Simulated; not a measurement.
**Phonon-limited resistivity of SrSiAg in the AlB2 type**

How good a conductor is SrSiAg in the AlB2 type when only phonons scatter, and how much computing does the answer need?

Program: an electronic-structure code. Level of theory: DFT PBE, scalar-relativistic, plane waves, PAW; PAW set soft_1. Results are calculated unless marked as measured.

The structure was built from a prototype and need not be the compound's stable phase.

**1. The starting structure**

It takes space group P-6m2 (No. 187, hexagonal). The conventional cell has a = 4.681 Å, b = 4.681 Å, c = 4.915 Å, α = 90.00°, β = 90.00°, γ = 120.00°. Sr has 6 Ag at 3.65 Å and 6 Si at 3.65 Å nearest. Nearest to Si lie 3 Ag at 2.70 Å and 6 Sr at 3.65 Å. Nearest to Ag lie 3 Si at 2.70 Å and 6 Sr at 3.65 Å. Farther neighbours are not listed.

**2. Relaxing cell and atoms**

Lattice constant and positions set the bands and the force constants, so the cell is relaxed first.

input.yaml

```yaml
crystal:
  lattice:
    - [4.68141, 0.0, 0.0]
    - [-2.34071, 4.05422, 0.0]
    - [0.0, 0.0, 4.91548]
  atoms:
    - { symbol: Sr, position: [0.0, 0.0, 0.0] }
    - { symbol: Si, position: [0.33333333, 0.66666667, 0.5] }
    - { symbol: Ag, position: [0.66666667, 0.33333333, 0.5] }
kpoints:
  mp_grid: { grid: [9, 9, 6] }
hamiltonian:
  xc: pbe
  pseudopotentials: { kind: paw, paw: { folder: soft_1 } }
scf:
  occupations: { method: gaussian, width: 0.1 }
output:
  forces: true
  stress: true
  eigenvalues: true
relax:
  adjacent_minimum: "off"
  f_tol: 0.005
  max_steps: 80
  cell: { stress_tol: 0.05 }
```

Started as:

```bash
$ dft run input.yaml --threads 4 --pin off --max-ram 12288MiB --backend cpu --events-out ev --progress --plain --runs-dir out
```

Numbers of over 12 decimals in the logs are rounded to 6 here.

The log of the run:

```text
Engine: dft, aarch64-unknown-linux-gnu
Pseudopotentials: kind: paw
Pseudopotential: Sr, paw, valence charge 10, recommended cutoff 420 eV (normal), soft_1/Sr.paw
Pseudopotential: Si, paw, valence charge 4, recommended cutoff 420 eV (normal), soft_1/Si.paw
Pseudopotential: Ag, paw, valence charge 19, recommended cutoff 420 eV (normal), soft_1/Ag.paw
Functional definition: PBE
  parameter kappa = 0.804
  parameter beta = 0.066725
  exchange = pbe_x(kappa = kappa, mu = beta*pi^2/3)
  correlation = pbe_c(beta = beta)
Crystal: 3 atoms, lattice volume = 93.293 Å³
Basis set: ecut = 420 eV, 1847 PW (Γ), exchange–correlation on 64×64×72 points (8 copies of the dense FFT grid, shifted against one another)
Bands: 21, of which v1, the nominal top of the filled ones, is band 17 counted from 1 (16 counted from 0)
Symmetry: 12 space group operations
Space group: P-6m2 (ITA 187), of the structure as read, at distance tolerance 4.5e-5 Å
k-points: 48 of 486 (time reversal used)
Non-local potential: Sr, projectors of the file, l = 0: 3, l = 1: 2, l = 2: 2
Non-local potential: Si, projectors of the file, l = 0: 2, l = 1: 2, l = 2: 1
Non-local potential: Ag, projectors of the file, l = 0: 3, l = 1: 2, l = 2: 2, l = 3: 1
PAW form: soft (Blöchl's): semilocal exchange-correlation on the pseudo side does not see the compensation charge
PAW one-centre angular grid: Sr, 110 points (default); XC on 64 Gauss nodes
PAW one-centre angular grid: Si, 110 points (default); XC on 64 Gauss nodes
PAW one-centre angular grid: Ag, 590 points (default); XC on 64 Gauss nodes
Initial density: superposition of atomic densities (chi_scale 0.1, normalization cell, long waves kept (reshape's long-wave potential 0.00 eV rms))
Initial wavefunctions: pseudopotential atomic-orbital guess
Functional: x = pbe(κ = 0.804, μ = 0.219515), c = pbe(β = 0.066725)
SCF iter   1: F=—  HF=-11774.634276 eV  |F-HF|=—  |Δ(HF+E_count)|=         —  Δρ=1.25e-1  dr2=2.27e1  ethr=3.10e-3  ⟨swp⟩=7.5  Hψ=6158  notcnv=0
preconditioner: auto → Kerker (q_TF=auto, 2.294 Å⁻¹)  [metal: Δε(μ)=0.004 eV  Ē_g=4.563 eV  σ=0.100 eV  W_gap=0.02  n_scr=20 (ndim 8)  ℏωp=15.9 eV  f_vac=0.000  D(μ)=3.68/eV (n_scr^D=22)]
SCF iter   2: F=—  HF=-11772.283639 eV  |F-HF|=—  |Δ(HF+E_count)|=    2.35e0  Δρ=5.30e-2  dr2=5.19e0  ethr=3.10e-3  ⟨swp⟩=2.8  Hψ=2413  notcnv=0  defer=15
SCF iter   3: F=—  HF=-11771.441627 eV  |F-HF|=—  |Δ(HF+E_count)|=   8.42e-1  Δρ=1.83e-2  dr2=7.98e-1  ethr=3.10e-3  ⟨swp⟩=3.0  Hψ=1996  notcnv=0  defer=17
SCF iter   4: F=—  HF=-11771.245340 eV  |F-HF|=—  |Δ(HF+E_count)|=   1.96e-1  Δρ=3.20e-3  dr2=2.62e-2  ethr=2.42e-3  ⟨swp⟩=3.3  Hψ=1917  notcnv=0  defer=16
SCF iter   5: F=—  HF=-11771.239252 eV  |F-HF|=—  |Δ(HF+E_count)|=   6.09e-3  Δρ=1.13e-3  dr2=1.79e-3  ethr=7.95e-5  ⟨swp⟩=2.2  Hψ=1432  notcnv=0  defer=15
SCF iter   6: F=—  HF=-11771.239526 eV  |F-HF|=—  |Δ(HF+E_count)|=   2.73e-4  Δρ=2.22e-4  dr2=1.08e-4  ethr=5.43e-6  ⟨swp⟩=2.0  Hψ=1367  notcnv=0  defer=15
SCF iter   7: F=—  HF=-11771.239530 eV  |F-HF|=—  |Δ(HF+E_count)|=   4.68e-6  Δρ=5.97e-5  dr2=3.99e-6  ethr=3.26e-7  ⟨swp⟩=2.5  Hψ=1523  notcnv=0  defer=15
SCF iter   8: F=—  HF=-11771.239548 eV  |F-HF|=—  |Δ(HF+E_count)|=   1.77e-5  Δρ=1.89e-5  dr2=7.03e-7  ethr=1.21e-8  ⟨swp⟩=2.5  Hψ=1544  notcnv=0  defer=15
SCF iter   9: F=—  HF=-11771.239548 eV  |F-HF|=—  |Δ(HF+E_count)|=   1.26e-7  Δρ=7.92e-6  dr2=1.14e-7  ethr=2.13e-9  ⟨swp⟩=2.2  Hψ=1222  notcnv=0  defer=15
SCF iter  10: F=-11771.239548 eV  HF=-11771.239548 eV  |F-HF|=4.24e-9  |Δ(HF+E_count)|=   2.37e-9  Δρ=2.53e-6  dr2=1.28e-8  ethr=3.03e-10  ⟨swp⟩=8.8  Hψ=5218  notcnv=0
SCF 1 converged in 10 iterations: F = -11771.239548 eV  dr2 = 1.28e-8
  greatest PAW one-centre occupation: 1.002 electrons in one spin orbital (limit 2), on the Ag atom at site 2 (counted from 0), in its partial waves of l = 0
relax step   1: F+E_penalty+E_count = -11771.23954814 eV  Δ(F+E_penalty+E_count) = +0.000e0 eV  max|allowed force component| = 2.776e-17 eV/Å  Δτ_max = 0.0000 Å  P = -6.598 GPa  Ω = 93.293 Å³  (10 SCF iters, dr2 threshold 1.00e-7 eV, accepted)
Crystal: 3 atoms, lattice volume = 80.736 Å³
Basis set: ecut = 420 eV, 1545 PW (Γ), exchange–correlation on 64×64×72 points (8 copies of the dense FFT grid, shifted against one another)
Initial density: handed on by an earlier stage of this run
Initial wavefunctions: those handed on with the density
iter 1 solved again at ethr=1.50e-3 eV; its pass at ethr=3.10e-3 eV (dr2=4.94e-1 eV) is discarded
SCF iter   1: F=—  HF=-11771.742079 eV  |F-HF|=—  |Δ(HF+E_count)|=         —  Δρ=1.89e-2  dr2=4.97e-1  ethr=1.50e-3  ⟨swp⟩=1.0  Hψ=6841  notcnv=0
preconditioner: auto → Kerker (q_TF=auto, 2.350 Å⁻¹)  [metal: Δε(μ)=0.066 eV  Ē_g=10.343 eV  σ=0.100 eV  W_gap=0.36  n_scr=20 (ndim 8)  ℏωp=19.8 eV  f_vac=0.000  D(μ)=1.72/eV (n_scr^D=8)]
SCF iter   2: F=—  HF=-11771.637635 eV  |F-HF|=—  |Δ(HF+E_count)|=   1.04e-1  Δρ=6.24e-3  dr2=3.76e-2  ethr=1.50e-3  ⟨swp⟩=2.1  Hψ=1576  notcnv=0
SCF iter   3: F=—  HF=-11771.628748 eV  |F-HF|=—  |Δ(HF+E_count)|=   8.89e-3  Δρ=3.15e-3  dr2=1.59e-2  ethr=1.14e-4  ⟨swp⟩=1.9  Hψ=1942  notcnv=0  defer=2
SCF iter   4: F=—  HF=-11771.623832 eV  |F-HF|=—  |Δ(HF+E_count)|=   4.92e-3  Δρ=8.57e-4  dr2=9.51e-4  ethr=4.80e-5  ⟨swp⟩=2.4  Hψ=1555  notcnv=0  defer=3
SCF iter   5: F=—  HF=-11771.623595 eV  |F-HF|=—  |Δ(HF+E_count)|=   2.37e-4  Δρ=2.66e-4  dr2=6.90e-5  ethr=2.88e-6  ⟨swp⟩=2.6  Hψ=1672  notcnv=0  defer=3
SCF iter   6: F=—  HF=-11771.623586 eV  |F-HF|=—  |Δ(HF+E_count)|=   8.84e-6  Δρ=4.59e-5  dr2=3.37e-6  ethr=2.09e-7  ⟨swp⟩=2.1  Hψ=1537  notcnv=0  defer=4
SCF iter   7: F=—  HF=-11771.623587 eV  |F-HF|=—  |Δ(HF+E_count)|=   1.00e-6  Δρ=1.59e-5  dr2=5.55e-7  ethr=1.02e-8  ⟨swp⟩=2.9  Hψ=1703  notcnv=0  defer=4
SCF iter   8: F=-11771.623587 eV  HF=-11771.623587 eV  |F-HF|=4.47e-10  |Δ(HF+E_count)|=   3.53e-8  Δρ=5.21e-6  dr2=4.63e-8  ethr=9.09e-10  ⟨swp⟩=8.3  Hψ=4799  notcnv=0
SCF 2 converged in 8 iterations: F = -11771.623587 eV  dr2 = 4.63e-8
relax step   2: F+E_penalty+E_count = -11771.62358704 eV  Δ(F+E_penalty+E_count) = -3.840e-1 eV  max|allowed force component| = 7.556e-17 eV/Å  Δτ_max = 0.0000 Å  P = -2.459 GPa  Ω = 80.736 Å³  energy of the carried Pulay correction = +1.602e-3 eV  (8 SCF iters, dr2 threshold 3.00e-7 eV, accepted)
Crystal: 3 atoms, lattice volume = 74.550 Å³
Basis set: ecut = 420 eV, 1509 PW (Γ), exchange–correlation on 64×64×72 points (8 copies of the dense FFT grid, shifted against one another)
iter 1 solved again at ethr=4.28e-4 eV; its pass at ethr=3.10e-3 eV (dr2=1.41e-1 eV) is discarded
[...]
SCF 3 converged in 7 iterations: F = -11771.653460 eV  dr2 = 1.18e-7
relax step   3: F+E_penalty+E_count = -11771.65346036 eV  Δ(F+E_penalty+E_count) = -2.987e-2 eV  max|allowed force component| = 6.785e-17 eV/Å  Δτ_max = 0.0000 Å  P = +1.375 GPa  Ω = 74.550 Å³  energy of the carried Pulay correction = +2.461e-3 eV  (7 SCF iters, dr2 threshold 3.00e-7 eV, accepted)
[... from here on, the SCF cycles and remarks between the steps are left out ...]
relax step   4: F+E_penalty+E_count = -11771.66177111 eV  Δ(F+E_penalty+E_count) = -8.311e-3 eV  max|allowed force component| = 1.309e-16 eV/Å  Δτ_max = 0.0000 Å  P = -0.017 GPa  Ω = 76.310 Å³  energy of the carried Pulay correction = +2.199e-3 eV  (6 SCF iters, dr2 threshold 3.00e-7 eV, accepted)
relax step   5: F+E_penalty+E_count = -11771.66238670 eV  Δ(F+E_penalty+E_count) = -6.156e-4 eV  max|allowed force component| = 9.714e-17 eV/Å  Δτ_max = 0.0000 Å  P = -0.024 GPa  Ω = 76.221 Å³  energy of the carried Pulay correction = +2.205e-3 eV  (5 SCF iters, dr2 threshold 1.59e-7 eV, accepted)
relax step   6: F+E_penalty+E_count = -11771.66311886 eV  Δ(F+E_penalty+E_count) = -7.322e-4 eV  max|allowed force component| = 1.989e-16 eV/Å  Δτ_max = 0.0000 Å  P = -0.004 GPa  Ω = 75.985 Å³  energy of the carried Pulay correction = +2.225e-3 eV  (6 SCF iters, dr2 threshold 8.20e-8 eV, accepted)
relax step   7: F+E_penalty+E_count = -11771.66343818 eV  Δ(F+E_penalty+E_count) = -3.193e-4 eV  max|allowed force component| = 1.390e-16 eV/Å  Δτ_max = 0.0000 Å  P = +0.003 GPa  Ω = 75.802 Å³  energy of the carried Pulay correction = +2.240e-3 eV  (6 SCF iters, dr2 threshold 1.42e-8 eV, accepted)
relax step   8: F+E_penalty+E_count = -11771.66317522 eV  Δ(F+E_penalty+E_count) = +2.630e-4 eV  max|allowed force component| = 1.141e-16 eV/Å  Δτ_max = 0.0000 Å  P = -0.013 GPa  Ω = 75.487 Å³  energy of the carried Pulay correction = +2.266e-3 eV  (9 SCF iters, rejected (line search))
relax step   9: F+E_penalty+E_count = -11771.66351938 eV  Δ(F+E_penalty+E_count) = -8.120e-5 eV  max|allowed force component| = 6.322e-17 eV/Å  Δτ_max = 0.0000 Å  P = +0.002 GPa  Ω = 75.739 Å³  energy of the carried Pulay correction = +2.245e-3 eV  (9 SCF iters, accepted)
relax step  10: F+E_penalty+E_count = -11771.66351728 eV  Δ(F+E_penalty+E_count) = +2.107e-6 eV  max|allowed force component| = 9.714e-17 eV/Å  Δτ_max = 0.0000 Å  P = -0.002 GPa  Ω = 75.594 Å³  energy of the carried Pulay correction = +2.258e-3 eV  (9 SCF iters, rejected (line search))
relax step  11: F+E_penalty+E_count = -11771.66355703 eV  Δ(F+E_penalty+E_count) = -3.764e-5 eV  max|allowed force component| = 9.252e-17 eV/Å  Δτ_max = 0.0000 Å  P = -0.001 GPa  Ω = 75.688 Å³  energy of the carried Pulay correction = +2.249e-3 eV  (8 SCF iters, accepted)
Basis set: ecut = 420 eV, 1509 PW (Γ), exchange–correlation on 60×60×60 points (8 copies of the dense FFT grid, shifted against one another)
Initial wavefunctions: pseudopotential atomic-orbital guess (no wavefunctions were taken with the density)
iter 1 solved again at ethr=2.46e-6 eV; its pass at ethr=3.10e-3 eV (dr2=8.13e-4 eV) is discarded
SCF iter   1: F=—  HF=-11771.661470 eV  |F-HF|=—  |Δ(HF+E_count)|=         —  Δρ=2.42e-4  dr2=7.21e-6  ethr=2.46e-6  ⟨swp⟩=3.7  Hψ=8734  notcnv=0
preconditioner: auto → Kerker (q_TF=auto, 2.376 Å⁻¹)  [metal: Δε(μ)=0.063 eV  Ē_g=10.756 eV  σ=0.100 eV  W_gap=0.34  n_scr=20 (ndim 8)  ℏωp=20.5 eV  f_vac=0.000  D(μ)=1.48/eV (n_scr^D=8)]
SCF iter   2: F=—  HF=-11771.661460 eV  |F-HF|=—  |Δ(HF+E_count)|=   9.86e-6  Δρ=1.20e-4  dr2=2.86e-6  ethr=2.19e-8  ⟨swp⟩=2.0  Hψ=1788  notcnv=0
SCF iter   3: F=—  HF=-11771.661460 eV  |F-HF|=—  |Δ(HF+E_count)|=   2.90e-7  Δρ=5.24e-5  dr2=4.53e-7  ethr=8.67e-9  ⟨swp⟩=2.3  Hψ=1402  notcnv=0
SCF iter   4: F=—  HF=-11771.661461 eV  |F-HF|=—  |Δ(HF+E_count)|=   8.35e-7  Δρ=3.74e-6  dr2=6.55e-9  ethr=1.37e-9  ⟨swp⟩=2.0  Hψ=1400  notcnv=0
SCF iter   5: F=—  HF=-11771.661461 eV  |F-HF|=—  |Δ(HF+E_count)|=   3.22e-9  Δρ=4.58e-7  dr2=2.93e-10  ethr=1.98e-11  ⟨swp⟩=2.0  Hψ=1793  notcnv=0
SCF iter   6: F=—  HF=-11771.661461 eV  |F-HF|=—  |Δ(HF+E_count)|=  5.46e-12  Δρ=1.70e-7  dr2=5.44e-11  ethr=1.00e-12  ⟨swp⟩=8.0  Hψ=5645  notcnv=0
SCF iter   7: F=-11771.661461 eV  HF=-11771.661461 eV  |F-HF|=1.82e-12  |Δ(HF+E_count)|=  1.09e-11  Δρ=2.94e-8  dr2=1.22e-12  ethr=1.00e-12  ⟨swp⟩=6.9  Hψ=4674  notcnv=0
SCF 12 converged in 7 iterations: F = -11771.661461 eV  dr2 = 1.22e-12
relax step  12: F+E_penalty+E_count = -11771.66146084 eV  Δ(F+E_penalty+E_count) = +2.096e-3 eV  max|allowed force component| = 1.172e-16 eV/Å  Δτ_max = 0.0000 Å  P = -0.008 GPa  Ω = 75.688 Å³  stress off target by 2.36e-2 GPa  SCF on the basis re-selected at this cell (its energy is not comparable with the rows above)  (7 SCF iters)
basis re-selected at this cell: Δ(F+E_penalty+E_count) = +2.096e-3 eV, ΔP = -0.007 GPa vs the last step (what re-selecting the basis moved, of the pressure what is left beyond the Pulay correction that the steps carried, after the strain that the cell walked since its last selection, with what the two solves' SCF thresholds leave and, on support functions, any second-order correction that the steps lacked; it is no measure of the basis error at this ecutwfc). The dense FFT grid was sized anew with the basis: this SCF ran on 30×30×30 points, the steps before it on 32×32×36, so part of this shift can come from that change (see relax.cell in the input reference). [rest of the remark cut]
SCF converged after 7 iterations
Free energy (F): -11771.661461 eV
Harris-Foulkes:  -11771.661461 eV  (|F-HF|=1.82e-12)
Internal energy: -11771.654047 eV  (E = F + TS)
E sigma→0 (E₀):  -11771.657754 eV
Entropy (-TS):   -0.007413 eV (-2.471 meV/atom)
Fermi energy:    9.154321 eV
--- Per-component energies (eV) ---
  E_band       = -463.820171
  E_kinetic    = 738.751456
  E_local      = -4028.189455  (includes V_loc(G=0)·N_el)
  E_nonlocal   = 285.842357
  E_hartree    = 1743.130030
  E_xc         = -390.737457
  E_vxc        = -404.545026  (∫ρ·V_xc dr)
  E_paw        = -7155.550839  (= ΣΔE_a)
  E_vpaw       = -541.939994  (= ΣTr[D̂ρ^β])
  E_aug_tail   = 0.000410  (compensation charges beyond the density's cutoff)
  E_ewald      = -2964.900548
  E_smearing   = -0.007413  (= −TS)
  E_closure    = 0.000000  (closes the sum)
  Σ components = -11771.661461   (vs F -11771.661461, Δ=0.00e0)
--- Forces (eV/Å), atoms counted from 1 ---
  atom   1  Sr     0.00000000     0.00000000    -0.00000000
  atom   2  Si     0.00000000    -0.00000000     0.00000000
  atom   3  Ag    -0.00000000     0.00000000    -0.00000000
  max |Σ_I F_I| component: 3.70e-17 eV/Å
--- Stress (GPa, compression-positive) ---
        0.000511      -0.000000       0.000000
       -0.000000       0.000511       0.000000
        0.000000       0.000000      -0.023578
  P = ⅓ Tr σ = -0.0075 GPa (-0.075 kbar)
--- Band table (eV; the first three rows and the last of 48) ---
  k-point 0: bands = [... 13 lower, 4.4248, 9.1842, 9.8246, 9.8246, 10.6901, 11.0415, 13.8144, 13.8144]
  k-point 1: bands = [... 13 lower, 4.4109, 8.0715, 10.0115, 10.0115, 11.1182, 11.8308, 12.7212, 12.7212]
  k-point 2: bands = [... 13 lower, 4.5966, 6.6564, 10.5031, 10.5031, 11.8170, 12.0864, 12.0864, 12.8771]
  k-point 47: bands = [... 13 lower, 5.1685, 5.9113, 7.5579, 8.3116, 9.7423, 13.1690, 14.2361, 14.8751]
--- Relaxed structure (11 steps of the walk, 9 accepted, 1 SCFs on fresh bases) ---
  F+E_penalty+E_count = -11771.66146084 eV   max|allowed force component| = 1.172e-16 eV/Å   (the final SCF, on the basis selected at the relaxed cell)
  cell:  # Å, volume = 75.6879 Å³
    - [4.448472, 2.7431121978585205e-6, -1.3104321386124825e-17]
    - [-2.224238, 3.852488, 6.5521676911256894e-18]
    - [-1.3759536031261934e-17, 0, 4.416455]
  atoms:
    - { symbol: Sr, position: [0, 0, 0] }
    - { symbol: Si, position: [0.333333, 0.666667, 0.500000] }
    - { symbol: Ag, position: [0.666667, 0.333333, 0.500000] }
```

Run time: 39 s. Hardware: 4 threads of Arm Neoverse V1, shared host; peak memory 0.48 GiB.

Relaxation path:

```tsv
step	energy less that of the first step (eV)	largest force component (eV/Å)	pressure (GPa)	volume (Å³)
1	0.0000	0.0000	-6.60	93.29
2	-0.3840	0.0000	-2.46	80.74
3	-0.4139	0.0000	1.37	74.55
4	-0.4222	0.0000	-0.02	76.31
5	-0.4228	0.0000	-0.02	76.22
6	-0.4236	0.0000	0.00	75.98
7	-0.4239	0.0000	0.00	75.80
8	-0.4236	0.0000	-0.01	75.49
9	-0.4240	0.0000	0.00	75.74
10	-0.4240	0.0000	0.00	75.59
11	-0.4240	0.0000	0.00	75.69
12*	-0.4219	0.0000	-0.01	75.69
```

Relaxation steps marked * repeat the geometry before them on a plane-wave basis chosen anew for their cell, so energy and pressure can jump there. Relaxation steps 8, 10 were tried and not accepted.

Forces are held to the 12 operations that the run works with; a distortion that breaks them can't arise in this run.

```tsv
conventional cell, symmetrised	before	after	change
a (Å)	4.681	4.448	-5.0 %
b (Å)	4.681	4.448	-5.0 %
c (Å)	4.915	4.416	-10.2 %
volume (Å³/atom)	31.10	25.23	-18.9 %
```

The relaxed structure:

```
Sr Si Ag
1.0
     4.44847    0.00000    0.00000
    -2.22424    3.85249    0.00000
     0.00000    0.00000    4.41646
Sr Si Ag
1 1 1
Direct
  0.00000 0.00000 0.00000
  0.33333 0.66667 0.50000
  0.66667 0.33333 0.50000
```

Numbers from this step:

```
pressure          : -0.007519 GPa
volume per atom   : 25.23 Å³/atom
metallic on mesh  : yes
gap on the k-mesh : 0 eV
```

The largest force is now zero by symmetry and the largest stress component 0.024 GPa.

**3. Relaxing cell and atoms**

The relaxation is repeated from the new cell as a check.

input.yaml, the sections that differ from step 2:

```yaml
crystal:
  lattice:
    - [4.4484721257, 2.7431e-06, 0.0]
    - [-2.2242384385, 3.8524884973, 0.0]
    - [0.0, 0.0, 4.4164554553]
  atoms:
    - { symbol: Sr, position: [0.0, 0.0, 0.0] }
    - { symbol: Si, position: [0.3333333333, 0.6666666667, 0.5] }
    - { symbol: Ag, position: [0.6666666667, 0.3333333333, 0.5] }
kpoints:
  mp_grid: { grid: [9, 9, 8] }
# hamiltonian, scf, output, relax: as in step 2
```

The log of the run:

```text
[the first part of the log is left out]
  E_vxc        = -404.551680  (∫ρ·V_xc dr)
  E_paw        = -7155.518149  (= ΣΔE_a)
  E_vpaw       = -541.881618  (= ΣTr[D̂ρ^β])
  E_aug_tail   = 0.000413  (compensation charges beyond the density's cutoff)
  E_ewald      = -2962.683864
  E_smearing   = -0.007658  (= −TS)
  E_closure    = 0.000000  (closes the sum)
  Σ components = -11771.662489   (vs F -11771.662489, Δ=0.00e0)
[...]
--- Stress (GPa, compression-positive) ---
       -0.005092       0.000000      -0.000000
        0.000000      -0.005092       0.000000
       -0.000000       0.000000       0.014840
  P = ⅓ Tr σ = 0.0016 GPa (0.016 kbar)
--- Band table (eV; the first three rows and the last of 60) ---
[...]
--- Relaxed structure (3 steps of the walk, 3 accepted, 1 SCFs on fresh bases) ---
[...]
cell:  # Å, volume = 75.7875 Å³
    - [4.440528, 2.738233355428012e-6, 2.5657323185933624e-19]
    - [-2.220266, 3.845609, -1.282867529477345e-19]
    - [2.547266156817125e-19, 0, 4.438109]
  atoms:
    - { symbol: Sr, position: [0, 0, 0] }
    - { symbol: Si, position: [0.333333, 0.666667, 0.500000] }
    - { symbol: Ag, position: [0.666667, 0.333333, 0.500000] }
```

The job ended after 14 s (4 threads; peak memory 0.46 GiB; 51 s of CPU time).

The steps of the relaxation:

```tsv
step	energy less that of the first step (eV)	largest force component (eV/Å)	pressure (GPa)	volume (Å³)
1	0.0000	0.0000	-0.01	75.69
2	-0.0001	0.0000	-0.01	75.73
3	-0.0002	0.0000	0.00	75.79
4	-0.0002	0.0000	0.00	75.79
```

The log counts 1 steps on a newly chosen plane-wave basis, not all of them marked here; energy and pressure can jump at such steps.

```tsv
conventional cell, symmetrised	before	after	change
a (Å)	4.448	4.441	-0.2 %
b (Å)	4.448	4.441	-0.2 %
c (Å)	4.416	4.438	+0.5 %
volume (Å³/atom)	25.23	25.26	+0.1 %
```

The relaxed structure:

```cif
data_structure
_symmetry_space_group_name_H-M 'P 1'
_symmetry_Int_Tables_number 1
_cell_length_a 4.4405
_cell_length_b 4.4405
_cell_length_c 4.4381
_cell_angle_alpha 90.000
_cell_angle_beta 90.000
_cell_angle_gamma 120.000
_cell_volume 75.79
loop_
_atom_site_label
_atom_site_type_symbol
_atom_site_fract_x
_atom_site_fract_y
_atom_site_fract_z
_atom_site_occupancy
Sr1 Sr 0.00000 0.00000 0.00000 1
Si2 Si 0.33333 0.66667 0.50000 1
Ag3 Ag 0.66667 0.33333 0.50000 1
```

Numbers from this step:

```
pressure        : 0.001552 GPa
volume per atom : 25.26 Å³/atom
```

The largest force is now zero by symmetry and the largest stress component 0.015 GPa.

[end of part 1 of 3]

[Logs are printed without paths, hosts, clocks, repeated set-up lines and the standing remarks that a program may print on its own settings, such as how far it seeks lower states.]

[Hosts, paths, dates, database ids (printed as entryN), source tags and the programs' standing remarks are cut or masked in the printed files.]
